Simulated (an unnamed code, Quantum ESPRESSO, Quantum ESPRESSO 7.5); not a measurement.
## Complex bands of SiC, zinc blende type, lattice constant set to 4.314 Å

Wanted: the complex band structure of SiC, zinc blende type, lattice constant set to 4.314 Å, as for a tunnel barrier.

Main program and level: Quantum ESPRESSO 7.5; plane-wave DFT, LDA, PseudoDojo norm-conserving pseudopotentials (cross-check by the unnamed code with PAW datasets).

## Step 1: Starting point

It takes space group F-43m (No. 216, cubic). The conventional cell has a = 4.314 Å, b = 4.314 Å, c = 4.314 Å, α = 90.00°, β = 90.00°, γ = 90.00°. Nearest to Si lie 4 C at 1.87 Å. C has 4 Si at 1.87 Å nearest. Farther neighbours are not listed.

## Step 2: Ground state

pwcond needs a cell whose third axis lies along the current and stands perpendicular to the other two.

File scf.in:

```
&control
  prefix = 'scf'
  outdir = './out'
  pseudo_dir = './pseudo'
  calculation = 'scf'
  tprnfor = .true.
/
&system
  ibrav = 0
  nat = 4
  ntyp = 2
  ecutwfc = 74
  ecutrho = 296
  occupations = 'fixed'
  nbnd = 12
/
&electrons
  conv_thr = 1e-09
  mixing_beta = 0.6
  electron_maxstep = 120
/
ATOMIC_SPECIES
  Si  28.0850  Si.dojo-sr-lda-0.4.1-standard.upf
  C   12.0110  C.dojo-sr-lda-0.4.1-standard.upf
CELL_PARAMETERS angstrom
  3.05045865403877 0.00000000000000 0.00000000000000
  0.00000000000000 3.05045865403877 0.00000000000000
  0.00000000000000 0.00000000000000 4.31400000000000
ATOMIC_POSITIONS crystal
  Si  0.000000000000 0.000000000000 0.000000000000
  C   0.500000000000 0.000000000000 0.250000000000
  Si  0.500000000000 0.500000000000 0.500000000000
  C   0.000000000000 0.500000000000 0.750000000000
K_POINTS automatic
  8 8 6 0 0 0
```

Started as:

```bash
$ OMP_NUM_THREADS=1 mpirun -n 2 pw.x -nk 2 -in scf.in > scf.out
```

What it wrote:

```text
Program PWSCF v.7.5 starts
[citation notice left out]

     Parallel version (MPI & OpenMP), running on       2 processor cores
     Number of MPI processes:                 2
     Threads/MPI process:                     1

     MPI processes distributed on     1 nodes
[...]
Current dimensions of program PWSCF are:
     Max number of different atomic species (ntypx) = 10
     Max number of k-points (npk) =  40000
     Max angular momentum in pseudopotentials (lmaxx) =  4
     Found identity + ( -0.5000 -0.5000 -0.5000) symmetry
     This is a supercell, fractional translations are disabled
     Message from routine setup:
     using ibrav=0 with symmetry is DISCOURAGED, use correct ibrav instead

     K-points division:     npool     =       2
     Subspace diagonalization in iterative solution of the eigenvalue problem:
     a serial algorithm will be used

     G-vector sticks info
     --------------------
     sticks:   dense  smooth     PW     G-vecs:    dense   smooth      PW
     Sum         777     777    241                23277    23277    3881

     Using Slab Decomposition

     bravais-lattice index     =            0
     lattice parameter (alat)  =       5.7645  a.u.
     unit-cell volume          =     270.8988 (a.u.)^3
     number of atoms/cell      =            4
     number of atomic types    =            2
     number of electrons       =        16.00
     number of Kohn-Sham states=           12
     kinetic-energy cutoff     =      74.0000  Ry
     charge density cutoff     =     296.0000  Ry
     scf convergence threshold =      1.0E-09
     mixing beta               =       0.6000
     number of iterations used =            8  plain     mixing
     Exchange-correlation= SLA  PW   NOGX NOGC
                           (   1   4   0   0   0   0   0)

     celldm(1)=   5.764531  celldm(2)=   0.000000  celldm(3)=   0.000000
     celldm(4)=   0.000000  celldm(5)=   0.000000  celldm(6)=   0.000000

     crystal axes: (cart. coord. in units of alat)
               a(1) = (   1.000000   0.000000   0.000000 )
               a(2) = (   0.000000   1.000000   0.000000 )
               a(3) = (   0.000000   0.000000   1.414214 )

     reciprocal axes: (cart. coord. in units 2 pi/alat)
               b(1) = (  1.000000  0.000000  0.000000 )
               b(2) = (  0.000000  1.000000  0.000000 )
               b(3) = (  0.000000  0.000000  0.707107 )

     PseudoPot. # 1 for Si read from file:
     ./pseudo/Si.dojo-sr-lda-0.4.1-standard.upf
     Pseudo is Norm-conserving + core correction, Zval =  4.0
     Generated using ONCVPSP code by D. R. Hamann
     Using radial grid of 1510 points,  6 beta functions with:
                l(1) =   0
                l(2) =   0
                l(3) =   1
                l(4) =   1
                l(5) =   2
                l(6) =   2

     PseudoPot. # 2 for C  read from file:
     ./pseudo/C.dojo-sr-lda-0.4.1-standard.upf
     Pseudo is Norm-conserving + core correction, Zval =  4.0
     Generated using ONCVPSP code by D. R. Hamann
     Using radial grid of 1234 points,  4 beta functions with:
                l(1) =   0
                l(2) =   0
                l(3) =   1
                l(4) =   1

     atomic species   valence    mass     pseudopotential
     Si                4.00    28.08500     Si( 1.00)
     C                 4.00    12.01100     C ( 1.00)

      8 Sym. Ops. (no inversion) found

   Cartesian axes

     site n.     atom                  positions (alat units)
         1        Si     tau(   1) = (   0.0000000   0.0000000   0.0000000  )
         2        C      tau(   2) = (   0.5000000   0.0000000   0.3535534  )
         3        Si     tau(   3) = (   0.5000000   0.5000000   0.7071068  )
         4        C      tau(   4) = (   0.0000000   0.5000000   1.0606602  )

     number of k points=    60
                       cart. coord. in units 2pi/alat
        k(    1) = (   0.0000000   0.0000000   0.0000000), wk =   0.0052083
        k(    2) = (   0.0000000   0.0000000   0.1178511), wk =   0.0104167
        k(    3) = (   0.0000000   0.0000000   0.2357023), wk =   0.0104167
        k(    4) = (   0.0000000   0.0000000  -0.3535534), wk =   0.0052083
        k(    5) = (   0.0000000   0.1250000   0.0000000), wk =   0.0208333
        k(    6) = (   0.0000000   0.1250000   0.1178511), wk =   0.0416667
        k(    7) = (   0.0000000   0.1250000   0.2357023), wk =   0.0416667
        k(    8) = (   0.0000000   0.1250000  -0.3535534), wk =   0.0208333
        k(    9) = (   0.0000000   0.2500000   0.0000000), wk =   0.0208333
        k(   10) = (   0.0000000   0.2500000   0.1178511), wk =   0.0416667
[...]
k(   60) = (  -0.5000000  -0.5000000  -0.3535534), wk =   0.0052083

     Dense  grid:    23277 G-vectors     FFT dimensions: (  32,  32,  45)

     Estimated max dynamical RAM per process >      37.32 MB

     Estimated total dynamical RAM >      68.96 MB

     Initial potential from superposition of free atoms

     starting charge      15.9988, renormalised to      16.0000
     Starting wfcs are   16 randomized atomic wfcs

     total cpu time spent up to now is        1.1 secs

     per-process dynamical memory:    34.3 Mb

     Self-consistent Calculation

     iteration #  1     ecut=    74.00 Ry     beta= 0.60
     Davidson diagonalization with overlap
     ethr =  1.00E-02,  avg # of iterations =  3.9

     total cpu time spent up to now is        2.3 secs

     total energy              =     -40.97487982 Ry
     estimated scf accuracy    <       0.92526878 Ry

     iteration #  2     ecut=    74.00 Ry     beta= 0.60
[...]
total energy              =     -41.24952522 Ry
     estimated scf accuracy    <       0.13701569 Ry

     iteration #  3     ecut=    74.00 Ry     beta= 0.60
[...]
total energy              =     -41.26315452 Ry
     estimated scf accuracy    <       0.00710228 Ry

     iteration #  4     ecut=    74.00 Ry     beta= 0.60
[...]
total energy              =     -41.26575409 Ry
     estimated scf accuracy    <       0.00570636 Ry

     iteration #  5     ecut=    74.00 Ry     beta= 0.60
[...]
total energy              =     -41.26678553 Ry
     estimated scf accuracy    <       0.00001464 Ry

     iteration #  6     ecut=    74.00 Ry     beta= 0.60
[...]
total energy              =     -41.26683753 Ry
     estimated scf accuracy    <       0.00001093 Ry

     iteration #  7     ecut=    74.00 Ry     beta= 0.60
[...]
total energy              =     -41.26683805 Ry
     estimated scf accuracy    <       0.00000112 Ry

     iteration #  8     ecut=    74.00 Ry     beta= 0.60
[...]
total energy              =     -41.26683836 Ry
     estimated scf accuracy    <       0.00000002 Ry

     iteration #  9     ecut=    74.00 Ry     beta= 0.60
[...]
total energy              =     -41.26683839 Ry
     estimated scf accuracy    <       0.00000004 Ry

     iteration # 10     ecut=    74.00 Ry     beta= 0.60
[...]
total energy              =     -41.26683839 Ry
     estimated scf accuracy    <          2.6E-09 Ry

     iteration # 11     ecut=    74.00 Ry     beta= 0.60
[...]
End of self-consistent calculation

          k = 0.0000 0.0000 0.0000 (  2887 PWs)   bands (ev):

    -5.9277  -0.6818   1.7143   6.3798   6.3798   9.6376   9.6377   9.6377
    10.9412  13.9478  16.2845  17.0516

          k = 0.0000 0.0000 0.1179 (  2902 PWs)   bands (ev):

    -5.7417  -1.6488   2.8165   6.5302   6.5302   9.1161   9.2896   9.2896
    11.2743  14.1710  16.4114  16.8838

          k = 0.0000 0.0000 0.2357 (  2894 PWs)   bands (ev):

    -5.1886  -3.0681   4.6009   6.9708   6.9708   7.8895   8.5038   8.5038
    12.2537  14.8558  15.2495  17.2139

          k = 0.0000 0.0000-0.3536 (  2950 PWs)   bands (ev):

    -4.2848  -4.2848   6.3403   6.3403   7.6602   7.6602   7.6602   7.6602
    13.7164  13.7164  16.0319  16.0319

          k = 0.0000 0.1250 0.0000 (  2912 PWs)   bands (ev):

    -5.7187  -0.6244   1.8812   5.2965   6.5361   8.7379   9.2212   9.6167
    11.6960  14.9581  16.5833  17.0250

          k = 0.0000 0.1250 0.1179 (  2901 PWs)   bands (ev):

    -5.5341  -1.5196   2.8071   5.5879   6.6827   7.8667   9.3022   9.4406
    11.9990  15.1606  16.3482  17.3252

[...]
highest occupied, lowest unoccupied level (ev):     9.6377   10.9412

!    total energy              =     -41.26683839 Ry
     estimated scf accuracy    <          1.1E-12 Ry

     The total energy is the sum of the following terms:
     one-electron contribution =      11.65077771 Ry
     hartree contribution      =       4.57784878 Ry
     xc contribution           =     -15.20605159 Ry
     ewald contribution        =     -42.28941329 Ry

     convergence has been achieved in  11 iterations

     Forces acting on atoms (cartesian axes, Ry/au):

     atom    1 type  1   force =     0.00000000    0.00000000    0.00000000
     atom    2 type  2   force =     0.00000000    0.00000000    0.00000008
     atom    3 type  1   force =     0.00000000    0.00000000    0.00000000
     atom    4 type  2   force =     0.00000000    0.00000000   -0.00000008

     Total force =     0.000000     Total SCF correction =     0.000000
     SCF correction compared to forces is large: reduce conv_thr to get better values

[...]
=------------------------------------------------------------------------------=
   JOB DONE.
=------------------------------------------------------------------------------=
```

Run time: 13 s. Hardware: 2 MPI ranks of Intel Xeon Platinum 8488C (Sapphire Rapids), shared host; peak memory 0.17 GiB.

Read from the output:

```
free energy                          : -561.4639 eV
valence top, on the run's zero       : 9.638 eV
conduction bottom, on the run's zero : 10.94 eV
gap by band count                    : 1.303 eV
```

The program's own clock; routines nest. Time by routine:

```csv
routine,wall time (s),calls
PWSCF,12.28,1
electrons,10.97,1
c_bands,9.68,11
cegterg,7.77,330
h_psi,6.55,1434
vloc_psi,5.08,1434
fftw,4.74,28408
sum_band,1.2,11
init_run,0.92,1
calbec,0.85,1554
h_psi:calbec,0.79,1434
init_us_2,0.69,720
add_vuspsi,0.57,1434
wfcinit,0.53,1
```

The run needed 11 iterations to bring the estimated error under 1e-09 Ry.

(Part 1 of 4 ends here.)

[Logs are printed without paths, hosts, clocks, repeated set-up lines and the standing remarks that a program may print on its own settings, such as how far it seeks lower states.]

[Hosts, paths, dates, database ids (printed as entryN), source tags and the programs' standing remarks are cut or masked in the printed files.]

[Maps of the electrostatic potential energy from the unnamed code leave out the sawtooth potential of an applied field or a dipole correction, so their vacuum need not be flat; planar profiles and work functions include it.]
